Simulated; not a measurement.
# 1T-PtSeTe under silicene, AA: dipole of the cell against applied field, fitted and tested on a withheld row

System: 1T-PtSeTe under silicene, AA, 1 Te, 1 Pt, 1 Se and 2 Si in the cell. Cell as run: a = 3.850, b = 3.850, c = 24.200 Å, angles 90.0, 90.0, 120.0°, 5 atoms. From the study “Stack of 1T-PtSeTe under silicene, unshifted in a perpendicular field”.

Method: plane-wave DFT, PBE-D3(BJ), built-in PAW; response to a field along the normal, atoms held. Semilocal functionals give gaps that are too small, and excitons are not included. The field series itself is without spin-orbit coupling.

Results; the value marked ? is withheld:

| applied field (V/Å) | dipole of the cell (e·Å) |
| --- | --- |
| -0.2 | -0.1368 |
| -0.1 | ? |
| 0 | -0.0117 |
| 0.1 | 0.0509 |
| 0.2 | 0.1135 |
| 0.35 | 0.2076 |

**Question.** Fit the rows given and predict the dipole of the cell at applied field = -0.1 V/Å.

**Law.** In a weak field the induced dipole is proportional to the field, so the points should lie on a straight line whose intercept is the permanent dipole. In symbols, p = c0 + c1 F, with dipole of the cell in e·Å.

**Fit.** Least squares on 5 rows: the means are 0.09 for F and 0.0447 for the value; the sums about the means are Sxx = 0.172 and Sxy = 0.107695. So c1 = Sxy/Sxx = 0.626134 and c0 = 0.0447 − c1 × 0.09 = -0.011652.

| applied field (V/Å) | computed | fit | computed − fit |
| --- | --- | --- | --- |
| -0.2 | -0.1368 | -0.13688 | 0.00008 |
| 0 | -0.0117 | -0.01165 | -0.00005 |
| 0.1 | 0.0509 | 0.05096 | -0.00006 |
| 0.2 | 0.1135 | 0.11357 | -0.00007 |
| 0.35 | 0.2076 | 0.20749 | 0.00011 |

The slope, 0.626 e Å²/V, is the response of the cell; times 14.40 eV Å it is a polarisability volume α of 9.02 Å³. Over the cell's area of 12.84 Å², 4πα/A = 8.83 Å, which in a slab model is d (1 − 1/ε).

**Prediction.** At applied field = -0.1 V/Å the law predicts -0.07427 e·Å. The computed value is -0.0742 e·Å, within one unit of its last digit of the prediction. The row lies between fitted rows, so this is an interpolation. The miss is of the size of the rounding of the printed values.

Wall times in the study that this comes from, which may hold more runs than are used here (PBE-D3(BJ), Si2TePtSe, 5 atoms, k-mesh 12×12×1, cutoff 420 eV), all on 4 threads of Arm Neoverse V1, shared host:

| run | runs | wall time |
| --- | --- | --- |
| SCF, bands and DOS | 2 | 29 to 48 s each |
| SCF and bands | 4 | 17 to 18 s each |

[Hosts, paths, dates, database ids (printed as entryN), source tags and the programs' standing remarks are cut or masked in the printed files.]

[Maps of the electrostatic potential energy from the program leave out the sawtooth potential of an applied field or a dipole correction, so their vacuum need not be flat; planar profiles and work functions include it.]
